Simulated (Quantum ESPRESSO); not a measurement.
# Carriers in Zn3CdTe4 (ordered alloy, x = 0.75, cubic ordering, run in its primitive cell, cell built by hand), part 5 of 7

Aim: where do the bands of Zn3CdTe4 (ordered alloy, x = 0.75, cubic ordering, run in its primitive cell, cell built by hand) have their extrema, how heavy are electrons and holes, and what Seebeck coefficient follows?

Quantum ESPRESSO 7.5; DFT PBEsol, scalar-relativistic, plane waves, GBRV ultrasoft pseudopotentials.

So far, gap on the ground-state mesh (eV): step 2 (a first look on a coarse mesh) 0.974; step 3 (relaxing cell and atoms, occupations fixed, SCF threshold …) 1.02. The relaxed cell has a = 6.176 Å (conventional setting).

The structure was built from a prototype and need not be the compound's stable phase.

### 6. Bands along a path

The levels are followed along a path through the zone.

A path through the symmetry points, for the eye.

File bands.in:

```
&control
  verbosity = 'high'
   calculation = 'bands'
   prefix = 'x'
   outdir = './tmp'
   pseudo_dir = './pseudo'
/
&system
  nbnd = 62
   ibrav = 0
   nat = 8
   ntyp = 3
   ecutwfc = 45.0
   ecutrho = 270.0
   occupations = 'fixed'
/
&electrons
  diago_full_acc = .true.
  diago_thr_init = 1.0d-9
   conv_thr = 1.0d-12
   mixing_beta = 0.7
   electron_maxstep = 100
/
ATOMIC_SPECIES
 Zn     65.3800  Zn.upf
 Cd    112.4140  Cd.upf
 Te    127.6000  Te.upf
CELL_PARAMETERS angstrom
     6.175760718    0.000000000    0.000000000
     0.000000000    6.175760718    0.000000000
     0.000000000    0.000000000    6.175760718
ATOMIC_POSITIONS crystal
 Zn     0.000000000   0.000000000   0.500000000
 Zn     0.000000000   0.500000000   0.000000000
 Zn     0.500000000   0.000000000   0.000000000
 Cd     0.500000000   0.500000000   0.500000000
 Te     0.240331761   0.240331761   0.759668239
 Te     0.240331761   0.759668239   0.240331761
 Te     0.759668239   0.240331761   0.240331761
 Te     0.759668239   0.759668239   0.759668239
K_POINTS crystal
 50
   0.000000000  0.000000000  0.000000000 1
   0.000000000  0.062500000  0.000000000 1
   0.000000000  0.125000000  0.000000000 1
   0.000000000  0.187500000  0.000000000 1
   0.000000000  0.250000000  0.000000000 1
   0.000000000  0.312500000  0.000000000 1
   0.000000000  0.375000000  0.000000000 1
   0.000000000  0.437500000  0.000000000 1
      [... 42 more points cut here ...]
```

Launch:

```
$ OMP_NUM_THREADS=1 mpirun -n 4 pw.x -nk 4 -in bands.in > bands.out
```

What it wrote:

```text
[banner, memory and clock lines left out]
Program PWSCF v.7.5

     Atomic positions and unit cell read from directory:
     ./tmp/x.save/

     Message from routine setup:
     using ibrav=0 with symmetry is DISCOURAGED, use correct ibrav instead

     G-vector sticks info

     bravais-lattice index     =            0
     lattice parameter (alat)  =      11.6705  a.u.
     unit-cell volume          =    1589.5273 (a.u.)^3
     number of atoms/cell      =            8
     number of atomic types    =            3
     number of electrons       =        96.00
     number of Kohn-Sham states=           62
     kinetic-energy cutoff     =      45.0000  Ry
     charge density cutoff     =     270.0000  Ry
     Exchange-correlation= SLA  PW   PSX  PSC
                           (   1   4  10   8   0   0   0)

     celldm(1)=  11.670496  celldm(2)=   0.000000  celldm(3)=   0.000000
     celldm(4)=   0.000000  celldm(5)=   0.000000  celldm(6)=   0.000000

     crystal axes: (cart. coord. in units of alat)
               a(1) = (   1.000000   0.000000   0.000000 )
               a(2) = (   0.000000   1.000000   0.000000 )
               a(3) = (   0.000000   0.000000   1.000000 )

     reciprocal axes: (cart. coord. in units 2 pi/alat)
               b(1) = (  1.000000  0.000000  0.000000 )
               b(2) = (  0.000000  1.000000  0.000000 )
               b(3) = (  0.000000  0.000000  1.000000 )

     PseudoPot. # 1 for Zn read from file:
     ./pseudo/Zn.upf
     Pseudo is Ultrasoft, Zval = 20.0
     Using radial grid of  943 points,  6 beta functions with:
                l(1) =   0
                l(2) =   0
                l(3) =   1
                l(4) =   1
                l(5) =   2
                l(6) =   2
     Q(r) pseudized with  8 coefficients,  rinner =    1.100   1.100   1.100
                                                       1.100   1.100

     PseudoPot. # 2 for Cd read from file:
     ./pseudo/Cd.upf
     Pseudo is Ultrasoft + core correction, Zval = 12.0
     Using radial grid of  889 points,  6 beta functions with:
                l(1) =   0
                l(2) =   0
                l(3) =   1
                l(4) =   1
                l(5) =   2
                l(6) =   2
     Q(r) pseudized with  6 coefficients,  rinner =    1.000   1.000   1.000
                                                       1.000   1.000

     PseudoPot. # 3 for Te read from file:
     ./pseudo/Te.upf
     Pseudo is Ultrasoft + core correction, Zval =  6.0
     Using radial grid of  891 points,  5 beta functions with:
                l(1) =   0
                l(2) =   0
                l(3) =   1
                l(4) =   1
                l(5) =   2
     Q(r) pseudized with  6 coefficients,  rinner =    1.800   1.800   1.800
                                                       1.800   1.800

     atomic species   valence    mass     pseudopotential
     Zn               20.00    65.38000     Zn( 1.00)
     Cd               12.00   112.41400     Cd( 1.00)
     Te                6.00   127.60000     Te( 1.00)

     24 Sym. Ops. (no inversion) found

   Cartesian axes

     site n.     atom                  positions (alat units)
         1        Zn     tau(   1) = (   0.0000000   0.0000000   0.5000000  )
         2        Zn     tau(   2) = (   0.0000000   0.5000000   0.0000000  )
         3        Zn     tau(   3) = (   0.5000000   0.0000000   0.0000000  )
         4        Cd     tau(   4) = (   0.5000000   0.5000000   0.5000000  )
         5        Te     tau(   5) = (   0.2403318   0.2403318   0.7596682  )
         6        Te     tau(   6) = (   0.2403318   0.7596682   0.2403318  )
         7        Te     tau(   7) = (   0.7596682   0.2403318   0.2403318  )
         8        Te     tau(   8) = (   0.7596682   0.7596682   0.7596682  )

   Crystallographic axes

     site n.     atom                  positions (cryst. coord.)
         1        Zn     tau(   1) = (  0.0000000  0.0000000  0.5000000  )
         2        Zn     tau(   2) = (  0.0000000  0.5000000  0.0000000  )
         3        Zn     tau(   3) = (  0.5000000  0.0000000  0.0000000  )
         4        Cd     tau(   4) = (  0.5000000  0.5000000  0.5000000  )
         5        Te     tau(   5) = (  0.2403318  0.2403318  0.7596682  )
         6        Te     tau(   6) = (  0.2403318  0.7596682  0.2403318  )
         7        Te     tau(   7) = (  0.7596682  0.2403318  0.2403318  )
         8        Te     tau(   8) = (  0.7596682  0.7596682  0.7596682  )

     number of k points=    50
                       cart. coord. in units 2pi/alat
        k(    1) = (   0.0000000   0.0000000   0.0000000), wk =   0.0400000
        k(    2) = (   0.0000000   0.0625000   0.0000000), wk =   0.0400000
        k(    3) = (   0.0000000   0.1250000   0.0000000), wk =   0.0400000
        k(    4) = (   0.0000000   0.1875000   0.0000000), wk =   0.0400000
        k(    5) = (   0.0000000   0.2500000   0.0000000), wk =   0.0400000
        k(    6) = (   0.0000000   0.3125000   0.0000000), wk =   0.0400000
        [...]

                       cryst. coord.
        k(    1) = (   0.0000000   0.0000000   0.0000000), wk =   0.0400000
        k(    2) = (   0.0000000   0.0625000   0.0000000), wk =   0.0400000
        k(    3) = (   0.0000000   0.1250000   0.0000000), wk =   0.0400000
        k(    4) = (   0.0000000   0.1875000   0.0000000), wk =   0.0400000
        k(    5) = (   0.0000000   0.2500000   0.0000000), wk =   0.0400000
        k(    6) = (   0.0000000   0.3125000   0.0000000), wk =   0.0400000
        [...]

     Dense  grid:   119177 G-vectors     FFT dimensions: (  64,  64,  64)

     Smooth grid:    64589 G-vectors     FFT dimensions: (  50,  50,  50)

     Dynamical RAM for                 wfc:       7.67 MB

     Dynamical RAM for     wfc (w. buffer):       7.67 MB

     Dynamical RAM for           str. fact:       5.46 MB

     Dynamical RAM for           local pot:       0.00 MB

     Dynamical RAM for          nlocal pot:      15.33 MB

     Dynamical RAM for                qrad:       3.96 MB

     Dynamical RAM for          rho,v,vnew:      11.46 MB

     Dynamical RAM for           G-vectors:       7.31 MB

     Dynamical RAM for          h,s,v(r/c):       0.70 MB

     Dynamical RAM for          <psi|beta>:       0.12 MB

     Dynamical RAM for                 psi:      15.33 MB

     Dynamical RAM for                hpsi:      15.33 MB

     Dynamical RAM for                spsi:      15.33 MB

     Dynamical RAM for      wfcinit/wfcrot:      15.42 MB

     Dynamical RAM for           addusdens:      87.74 MB

     The potential is recalculated from file :
     ./tmp/x.save/charge-density

     negative rho (up, down):  2.187E-02 0.000E+00
     Starting wfcs are   64 randomized atomic wfcs

     Band Structure Calculation
     Davidson diagonalization with overlap

     Computing kpt #:     1  of    13 on this pool

     Computing kpt #:     2  of    13 on this pool

     Computing kpt #:     3  of    13 on this pool

     Computing kpt #:     4  of    13 on this pool

     Computing kpt #:     5  of    13 on this pool

     Computing kpt #:     6  of    13 on this pool

     Computing kpt #:     7  of    13 on this pool

     Computing kpt #:     8  of    13 on this pool

     Computing kpt #:     9  of    13 on this pool

     Computing kpt #:    10  of    13 on this pool

     Computing kpt #:    11  of    13 on this pool

     Computing kpt #:    12  of    13 on this pool

     Computing kpt #:    13  of    13 on this pool

     ethr =  1.00E-09,  avg # of iterations = 53.7

     End of band structure calculation

          k = 0.0000 0.0000 0.0000 (  8217 PWs)   bands (ev):

  -119.6119-119.6119-119.6119 -73.9387 -73.9387 -73.9387 -73.9385 -73.9385
   -73.9385 -73.9304 -73.9304 -73.9304  -5.9417  -4.9021  -4.9021  -4.9021
    -2.2812  -2.2812  -2.2582  -2.2582  -2.2582  -1.0475  -1.0475  -1.0475
    -1.0353  -0.9629  -0.9629  -0.9629  -0.9507  -0.9507  -0.8573  -0.8573
    -0.8428  -0.7119  -0.7119  -0.7119   0.7391   0.7391   1.1905   3.6263
     3.6263   3.6263   3.6828   3.6828   3.6828   5.7936   5.7936   5.7936
     6.8144   7.8292   8.1032   8.1032   8.1032   8.1739   8.1739  10.1892
    10.1892  10.1892  13.2550  15.0702  15.0702  15.4694

          k = 0.0000 0.0625 0.0000 (  8161 PWs)   bands (ev):

  -119.6119-119.6119-119.6119 -73.9386 -73.9386 -73.9386 -73.9385 -73.9385
   -73.9385 -73.9303 -73.9303 -73.9303  -5.9335  -4.9136  -4.9020  -4.9020
    -2.2820  -2.2809  -2.2607  -2.2580  -2.2580  -1.0490  -1.0473  -1.0473
    -1.0316  -0.9655  -0.9643  -0.9643  -0.9514  -0.9469  -0.8581  -0.8573
    -0.8433  -0.7240  -0.7094  -0.7094   0.7422   0.7720   1.2083   3.6042
     3.6121   3.6121   3.6509   3.6920   3.6920   5.6216   5.7627   5.7627
     6.9847   7.8761   8.0749   8.1565   8.1565   8.2288   8.2547  10.1332
    10.2390  10.2390  13.3418  14.8179  14.9851  15.2687

          k = 0.0000 0.1250 0.0000 (  8137 PWs)   bands (ev):

  -119.6119-119.6119-119.6119 -73.9386 -73.9386 -73.9385 -73.9385 -73.9385
   -73.9385 -73.9303 -73.9303 -73.9303  -5.9092  -4.9473  -4.9018  -4.9018
    -2.2861  -2.2799  -2.2658  -2.2573  -2.2573  -1.0512  -1.0470  -1.0470
    -1.0231  -0.9697  -0.9682  -0.9682  -0.9538  -0.9391  -0.8607  -0.8573
    -0.8448  -0.7549  -0.7022  -0.7022   0.7510   0.8570   1.2684   3.5424
[...]
10.3830  10.3830  13.5790  14.3435  14.6698  14.8262

          k = 0.0000 0.1875 0.0000 (  8121 PWs)   bands (ev):

  -119.6119-119.6119-119.6118 -73.9386 -73.9386 -73.9385 -73.9385 -73.9385
[...]
3.4534   3.4860   3.4860   3.8008   3.8008   4.8658   5.5361   5.5361
     7.7058   7.9948   8.3286   8.5661   8.5661   8.6358   8.6394   9.7810
    10.6080  10.6080  13.7538  13.9836  14.1915  14.2486

     [... levels at further points cut ...]
          k = 0.5000 0.5000 0.0000 (  8068 PWs)   bands (ev):

  -119.6118-119.6118-119.6118 -73.9385 -73.9385 -73.9385 -73.9385 -73.9385
   -73.9384 -73.9303 -73.9303 -73.9302  -5.2754  -5.2046  -5.2046  -5.0583
    -2.2998  -2.2998  -2.2879  -2.2664  -2.2556  -1.0451  -1.0451  -1.0311
    -1.0210  -1.0023  -0.9307  -0.9257  -0.9257  -0.8868  -0.8868  -0.8774
    -0.8699  -0.8440  -0.8440  -0.7908   1.5302   1.5302   1.5971   1.7926
     3.0990   3.2750   3.3239   3.3239   4.6046   4.9160   4.9812   4.9812
     8.7431   8.7431   9.0797   9.1978  10.7285  11.1064  11.2740  11.2740
    11.4492  11.4596  11.4596  11.5963  11.6419  11.7930

     XML data file, pseudopotentials, collected wavefunctions
```

Wall time 2.4 min (4 MPI ranks of Arm Neoverse V1, shared host); peak memory 0.16 GiB; 9.4 min of CPU time.

The electronic bands at the labelled points (eV, zero at the Fermi or highest occupied level of the dense run; v1 is the highest filled band, c1 the lowest empty one):

```csv
point,v4,v3,v2,v1,c1,c2,c3,c4
Γ,-2.11,0.00,0.00,0.00,1.02,2.04,2.31,2.31
halfway,-1.90,-1.34,-0.43,-0.43,2.20,2.32,2.79,3.11
X,-1.39,-1.39,-1.12,-1.12,2.55,2.74,3.43,3.50
halfway,-1.79,-1.60,-0.93,-0.92,3.08,3.32,3.57,3.65
M,-1.19,-0.88,-0.81,-0.81,2.95,2.95,3.29,3.40
halfway,-1.83,-1.75,-0.91,-0.20,2.38,2.71,3.06,3.14
Γ,-2.11,0.00,0.00,0.00,1.02,2.04,2.31,2.31
halfway,-1.56,-1.56,-0.47,-0.47,1.97,2.74,2.79,2.79
R,-0.92,-0.71,-0.71,-0.71,1.64,1.64,1.64,1.86
halfway,-1.26,-1.19,-1.14,-0.93,2.49,2.69,3.28,3.29
X,-1.39,-1.39,-1.12,-1.12,2.55,2.74,3.43,3.50
jump to R,-0.92,-0.71,-0.71,-0.71,1.64,1.64,1.64,1.86
halfway,-1.14,-0.89,-0.78,-0.78,2.40,2.40,2.53,2.71
M,-1.19,-0.88,-0.81,-0.81,2.95,2.95,3.29,3.40
```

The path shows a direct gap of 1.02 eV (valence top at Γ, conduction bottom at Γ).

(Continued in part 6 of 7.)

[Launcher and loader lines and one remark on files are left out of these logs.]

[Logs are printed without paths, hosts, clocks, repeated set-up lines and the standing remarks that a program may print on its own settings, such as how far it seeks lower states.]

[Hosts, paths, dates, database ids (printed as entryN), source tags and the programs' standing remarks are cut or masked in the printed files.]
